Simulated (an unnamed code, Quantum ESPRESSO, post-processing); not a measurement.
# Os(0001), 4 layers, one monolayer of F on fcc sites against a metal electrode, part 4 of 6

How does the Fermi level of Os(0001), 4 layers, one monolayer of F on fcc sites move as charge is added against a counter-electrode?

Quantum ESPRESSO 7.5; plane-wave DFT, PBE, GBRV ultrasoft pseudopotentials; geometry by the unnamed code with PAW datasets.

So far. Step 8 (Ground state: charge 0.039 e): The electrode's potential over the Fermi level goes from 10.523 to 13.505 eV, the far face's from 5.359 to 5.360 eV. Step 8 (Ground state: charge 0.039 e): Gauss's law asks for a slope of 180.95 q/A = 1.085 eV/Å in the gap; the run gives 1.085.

### 9. Potential against charge, and the capacitance

Read from the output:

| Item | Value |
| --- | --- |
| mean capacitance (straight-line fit) | 1.616 μF/cm² |
| effective gap ε₀/C | 5.480 Å |

Electrode's potential less the Fermi level against charge of the slab:

| charge of the slab (1e13 e/cm²) | electrode's potential less the Fermi level (eV) |
| --- | --- |
| -3.00 | 4.58 |
| -1.51 | 6.06 |
| 0.00 | 7.55 |
| 1.51 | 9.04 |
| 3.00 | 10.5 |
| 6.00 | 13.5 |

The differential capacitance by charge of the slab:

| charge of the slab (1e13 e/cm²) | differential capacitance (μF/cm²) |
| --- | --- |
| -2.25 | 1.62 |
| -0.75 | 1.62 |
| 0.75 | 1.62 |
| 2.25 | 1.61 |
| 4.50 | 1.61 |

### 10. SCF with pw.x: constant Fermi level -4.0 eV

GC-SCF turns the question round: the Fermi level is set (gcscf_mu, against the electrode) and the charge is found.

Contents of mu0.in:

```
&control
  prefix = 'mu0'
  outdir = './out'
  pseudo_dir = './pseudo'
  calculation = 'scf'
  tprnfor = .true.
/
&system
  ibrav = 0
  nat = 5
  ntyp = 2
  ecutwfc = 40
  ecutrho = 200
  occupations = 'smearing'
  smearing = 'mv'
  degauss = 0.02
  assume_isolated = 'esm'
  esm_bc = 'bc3'
  lgcscf = .true.
  gcscf_mu = -4.0
  gcscf_conv_thr = 0.001
/
&electrons
  conv_thr = 1e-09
  mixing_beta = 0.2
  electron_maxstep = 160
  mixing_mode = 'TF'
  diagonalization = 'rmm-davidson'
  diago_rmm_conv = .false.
  diago_full_acc = .true.
/
ATOMIC_SPECIES
  Os  190.2300  os_pbe_v1.2.uspp.F.UPF
  F   18.9984  f_pbe_v1.4.uspp.F.UPF
CELL_PARAMETERS angstrom
  2.74000000001769 0.00000000000000 0.00000000000000
  1.37000000000884 2.37290960638468 0.00000000000000
  0.00000000000000 0.00000000000000 24.48969000000000
ATOMIC_POSITIONS crystal
  Os  0.666666666667 0.666666666667 -0.068350674544
  Os  -0.000000000000 -0.000000000000 0.019981599156
  Os  0.666666666667 0.666666666667 0.109861094108
  Os  -0.000000000000 -0.000000000000 0.194647382651
  F   0.333333333333 0.333333333333 0.262718181850
K_POINTS automatic
  12 12 1 0 0 0
```

The run is started by

```console
OMP_NUM_THREADS=1 mpirun -n 4 pw.x -nk 4 -in mu0.in > mu0.out
```

Output:

```text
[banner, memory and clock lines left out]
Program PWSCF v.7.5 starts

          URL

     Message from routine iosys:
     eigenvalues have to be converged: diago_rmm_conv=.TRUE.
     Message from routine setup:
     using ibrav=0 with symmetry is DISCOURAGED, use correct ibrav instead

     G-vector sticks info

     bravais-lattice index     =            0
     lattice parameter (alat)  =       5.1778  a.u.
     unit-cell volume          =    1074.5129 (a.u.)^3
     number of atoms/cell      =            5
     number of atomic types    =            2
     number of electrons       =        71.00
     number of Kohn-Sham states=           43
     kinetic-energy cutoff     =      40.0000  Ry
     charge density cutoff     =     200.0000  Ry
     scf convergence threshold =      1.0E-09
     mixing beta               =       0.2000
     number of iterations used =            8  TF        mixing
     Exchange-correlation=  SLA  PW   PBX  PBC
                           (   1   4   3   4   0   0   0)

     Effective Screening Medium Method
     Boundary Conditions: Vacuum-Slab-Metal
     total charge in unit cell        =   0.0000
     grid points for fit at edges     =        4

     >>>>> Grand-Canonical SCF is activated <<<<<
     Initial Total Charge  =     0.000000 e
     Target Fermi Energy   =    -4.000000 eV
     Thr. of Fermi Energy  =     0.001000 eV
     Wave-shift of Kerker  =     0.400000 bohr^-1
     Wave-shift of Hartree =     1.500000 bohr^-1
     Mixing Rate of Fermi  =     0.050000

     celldm(1)=   5.177850  celldm(2)=   0.000000  celldm(3)=   0.000000
     celldm(4)=   0.000000  celldm(5)=   0.000000  celldm(6)=   0.000000

     crystal axes: (cart. coord. in units of alat)
               a(1) = (   1.000000   0.000000   0.000000 )
               a(2) = (   0.500000   0.866025   0.000000 )
               a(3) = (   0.000000   0.000000   8.937843 )

     reciprocal axes: (cart. coord. in units 2 pi/alat)
               b(1) = (  1.000000 -0.577350  0.000000 )
               b(2) = (  0.000000  1.154701  0.000000 )
               b(3) = (  0.000000  0.000000  0.111884 )

     PseudoPot. # 1 for Os read from file:
     ./pseudo/os_pbe_v1.2.uspp.F.UPF
     Pseudo is Ultrasoft + core correction, Zval = 16.0
     Generated by new atomic code, or converted to UPF format
     Using radial grid of  983 points,  8 beta functions with:
                l(1) =   0
                l(2) =   0
                l(3) =   1
                l(4) =   1
                l(5) =   2
                l(6) =   2
                l(7) =   3
                l(8) =   3
     Q(r) pseudized with  8 coefficients,  rinner =    1.150   1.150   1.150
                                                       1.150   1.150   1.150
                                                       1.150

[...]
5        F      tau(   5) = (   0.5000000   0.2886751   2.3481339  )

     number of k points=    19  Marzari-Vanderbilt smearing, width (Ry)=  0.0200
                       cart. coord. in units 2pi/alat
        k(    1) = (   0.0000000   0.0000000   0.0000000), wk =   0.0138889
        k(    2) = (   0.0000000   0.0962250   0.0000000), wk =   0.0833333
        k(    3) = (   0.0000000   0.1924501   0.0000000), wk =   0.0833333
        k(    4) = (   0.0000000   0.2886751   0.0000000), wk =   0.0833333
        k(    5) = (   0.0000000   0.3849002   0.0000000), wk =   0.0833333
        k(    6) = (   0.0000000   0.4811252   0.0000000), wk =   0.0833333
        k(    7) = (   0.0000000  -0.5773503   0.0000000), wk =   0.0416667
        k(    8) = (   0.0833333   0.1443376   0.0000000), wk =   0.0833333
        k(    9) = (   0.0833333   0.2405626   0.0000000), wk =   0.1666667
        k(   10) = (   0.0833333   0.3367877   0.0000000), wk =   0.1666667
        k(   11) = (   0.0833333   0.4330127   0.0000000), wk =   0.1666667
        k(   12) = (   0.0833333  -0.6254628   0.0000000), wk =   0.1666667
        k(   13) = (   0.1666667   0.2886751   0.0000000), wk =   0.0833333
        k(   14) = (   0.1666667   0.3849002   0.0000000), wk =   0.1666667
        k(   15) = (   0.1666667  -0.6735753   0.0000000), wk =   0.1666667
        k(   16) = (   0.1666667  -0.5773503   0.0000000), wk =   0.0833333
        k(   17) = (   0.2500000  -0.7216878   0.0000000), wk =   0.0833333
        k(   18) = (   0.2500000  -0.6254628   0.0000000), wk =   0.1666667
        k(   19) = (   0.3333333  -0.5773503   0.0000000), wk =   0.0277778

     Dense  grid:    51371 G-vectors     FFT dimensions: (  24,  24, 216)

     Smooth grid:    36919 G-vectors     FFT dimensions: (  24,  24, 192)

     Initial potential from superposition of free atoms

     starting charge      68.9999, renormalised to      71.0000

     negative rho (up, down):  5.063E-01 0.000E+00
     Starting wfcs are   56 randomized atomic wfcs

     Self-consistent Calculation

     iteration #  1     ecut=    40.00 Ry     beta= 0.20
     Davidson diagonalization with overlap
     c_bands:  1 eigenvalues not converged
     ethr =  1.00E-05,  avg # of iterations =102.3

     negative rho (up, down):  5.031E-01 0.000E+00

     total energy              =    -799.87177241 Ry
     estimated scf accuracy    <      13.22037772 Ry

     total charge of GC-SCF    =      -0.04857205 e
     the Fermi energy          =     -21.34509856 eV
                        (error :      17.34509856 eV)

     iteration #  2     ecut=    40.00 Ry     beta= 0.20
     Davidson diagonalization with overlap
     c_bands:  1 eigenvalues not converged
     ethr =  1.00E-05,  avg # of iterations =123.7

     negative rho (up, down):  5.104E-01 0.000E+00

     total energy              =    -833.71951515 Ry
     estimated scf accuracy    <      12.91191031 Ry

     total charge of GC-SCF    =      -0.03666538 e
     the Fermi energy          =      12.46575784 eV
                        (error :      16.46575784 eV)

     iteration #  3     ecut=    40.00 Ry     beta= 0.20
     RMM-DIIS diagonalization
     c_bands:  8 eigenvalues not converged
[MPI's abort notice left out]

"abort". This may have caused other processes in the application to be
terminated by signals sent by prterun (as reported here).
```

The run ended with an error.

### 11. Ground state: constant Fermi level -4.5 eV

mu1.in, as its differences from the input of step 10:

```diff
@@ -1,3 +1,3 @@
 &control
-  prefix = 'mu0'
+  prefix = 'mu1'
   outdir = './out'
@@ -19,3 +19,3 @@
   lgcscf = .true.
-  gcscf_mu = -4.0
+  gcscf_mu = -4.5
   gcscf_conv_thr = 0.001
```

The run is started by

```console
OMP_NUM_THREADS=1 mpirun -n 4 pw.x -nk 4 -in mu1.in > mu1.out
```

Output:

```text
[banner, memory and clock lines left out]
Program PWSCF v.7.5 starts

          URL

     Message from routine iosys:
     eigenvalues have to be converged: diago_rmm_conv=.TRUE.
     Message from routine setup:
     using ibrav=0 with symmetry is DISCOURAGED, use correct ibrav instead

     G-vector sticks info

     bravais-lattice index     =            0
     lattice parameter (alat)  =       5.1778  a.u.
     unit-cell volume          =    1074.5129 (a.u.)^3
     number of atoms/cell      =            5
     number of atomic types    =            2
     number of electrons       =        71.00
     number of Kohn-Sham states=           43
     kinetic-energy cutoff     =      40.0000  Ry
     charge density cutoff     =     200.0000  Ry
     scf convergence threshold =      1.0E-09
     mixing beta               =       0.2000
     number of iterations used =            8  TF        mixing
     Exchange-correlation=  SLA  PW   PBX  PBC
                           (   1   4   3   4   0   0   0)

     Effective Screening Medium Method
     Boundary Conditions: Vacuum-Slab-Metal
     total charge in unit cell        =   0.0000
     grid points for fit at edges     =        4

     >>>>> Grand-Canonical SCF is activated <<<<<
     Initial Total Charge  =     0.000000 e
     Target Fermi Energy   =    -4.500000 eV
     Thr. of Fermi Energy  =     0.001000 eV
     Wave-shift of Kerker  =     0.400000 bohr^-1
     Wave-shift of Hartree =     1.500000 bohr^-1
     Mixing Rate of Fermi  =     0.050000

     celldm(1)=   5.177850  celldm(2)=   0.000000  celldm(3)=   0.000000
     celldm(4)=   0.000000  celldm(5)=   0.000000  celldm(6)=   0.000000

     crystal axes: (cart. coord. in units of alat)
               a(1) = (   1.000000   0.000000   0.000000 )
               a(2) = (   0.500000   0.866025   0.000000 )
               a(3) = (   0.000000   0.000000   8.937843 )

     reciprocal axes: (cart. coord. in units 2 pi/alat)
               b(1) = (  1.000000 -0.577350  0.000000 )
               b(2) = (  0.000000  1.154701  0.000000 )
               b(3) = (  0.000000  0.000000  0.111884 )

     PseudoPot. # 1 for Os read from file:
     ./pseudo/os_pbe_v1.2.uspp.F.UPF
     Pseudo is Ultrasoft + core correction, Zval = 16.0
     Generated by new atomic code, or converted to UPF format
     Using radial grid of  983 points,  8 beta functions with:
                l(1) =   0
                l(2) =   0
                l(3) =   1
                l(4) =   1
                l(5) =   2
                l(6) =   2
                l(7) =   3
                l(8) =   3
     Q(r) pseudized with  8 coefficients,  rinner =    1.150   1.150   1.150
                                                       1.150   1.150   1.150
                                                       1.150

[...]
5        F      tau(   5) = (   0.5000000   0.2886751   2.3481339  )

     number of k points=    19  Marzari-Vanderbilt smearing, width (Ry)=  0.0200
                       cart. coord. in units 2pi/alat
        k(    1) = (   0.0000000   0.0000000   0.0000000), wk =   0.0138889
        k(    2) = (   0.0000000   0.0962250   0.0000000), wk =   0.0833333
        k(    3) = (   0.0000000   0.1924501   0.0000000), wk =   0.0833333
        k(    4) = (   0.0000000   0.2886751   0.0000000), wk =   0.0833333
        k(    5) = (   0.0000000   0.3849002   0.0000000), wk =   0.0833333
        k(    6) = (   0.0000000   0.4811252   0.0000000), wk =   0.0833333
        k(    7) = (   0.0000000  -0.5773503   0.0000000), wk =   0.0416667
        k(    8) = (   0.0833333   0.1443376   0.0000000), wk =   0.0833333
        k(    9) = (   0.0833333   0.2405626   0.0000000), wk =   0.1666667
        k(   10) = (   0.0833333   0.3367877   0.0000000), wk =   0.1666667
        k(   11) = (   0.0833333   0.4330127   0.0000000), wk =   0.1666667
        k(   12) = (   0.0833333  -0.6254628   0.0000000), wk =   0.1666667
        k(   13) = (   0.1666667   0.2886751   0.0000000), wk =   0.0833333
        k(   14) = (   0.1666667   0.3849002   0.0000000), wk =   0.1666667
        k(   15) = (   0.1666667  -0.6735753   0.0000000), wk =   0.1666667
        k(   16) = (   0.1666667  -0.5773503   0.0000000), wk =   0.0833333
        k(   17) = (   0.2500000  -0.7216878   0.0000000), wk =   0.0833333
        k(   18) = (   0.2500000  -0.6254628   0.0000000), wk =   0.1666667
        k(   19) = (   0.3333333  -0.5773503   0.0000000), wk =   0.0277778

     Dense  grid:    51371 G-vectors     FFT dimensions: (  24,  24, 216)

     Smooth grid:    36919 G-vectors     FFT dimensions: (  24,  24, 192)

     Initial potential from superposition of free atoms

     starting charge      68.9999, renormalised to      71.0000

     negative rho (up, down):  5.063E-01 0.000E+00
     Starting wfcs are   56 randomized atomic wfcs

     Self-consistent Calculation

     iteration #  1     ecut=    40.00 Ry     beta= 0.20
     Davidson diagonalization with overlap
     c_bands:  1 eigenvalues not converged
     ethr =  1.00E-05,  avg # of iterations =102.3

     negative rho (up, down):  5.030E-01 0.000E+00

     total energy              =    -800.33526419 Ry
     estimated scf accuracy    <      13.20843684 Ry

     total charge of GC-SCF    =      -0.04690948 e
     the Fermi energy          =     -21.37009856 eV
                        (error :      16.87009856 eV)

     iteration #  2     ecut=    40.00 Ry     beta= 0.20
     Davidson diagonalization with overlap
     c_bands:  1 eigenvalues not converged
     ethr =  1.00E-05,  avg # of iterations =125.8

     negative rho (up, down):  5.099E-01 0.000E+00

     total energy              =    -833.87555087 Ry
     estimated scf accuracy    <      12.86461935 Ry

     total charge of GC-SCF    =      -0.03432075 e
     the Fermi energy          =      12.15946516 eV
                        (error :      16.65946516 eV)

     iteration #  3     ecut=    40.00 Ry     beta= 0.20
     RMM-DIIS diagonalization
     c_bands: 10 eigenvalues not converged
[MPI's abort notice left out]

"abort". This may have caused other processes in the application to be
terminated by signals sent by prterun (as reported here).
```

The run ended with an error.

(Part 4 of 6 ends here.)

[Logs are printed without paths, hosts, clocks, repeated set-up lines and the standing remarks that a program may print on its own settings, such as how far it seeks lower states.]

[Hosts, paths, dates, database ids (printed as entryN), source tags and the programs' standing remarks are cut or masked in the printed files.]

[Maps of the electrostatic potential energy from the unnamed code leave out the sawtooth potential of an applied field or a dipole correction, so their vacuum need not be flat; planar profiles and work functions include it.]
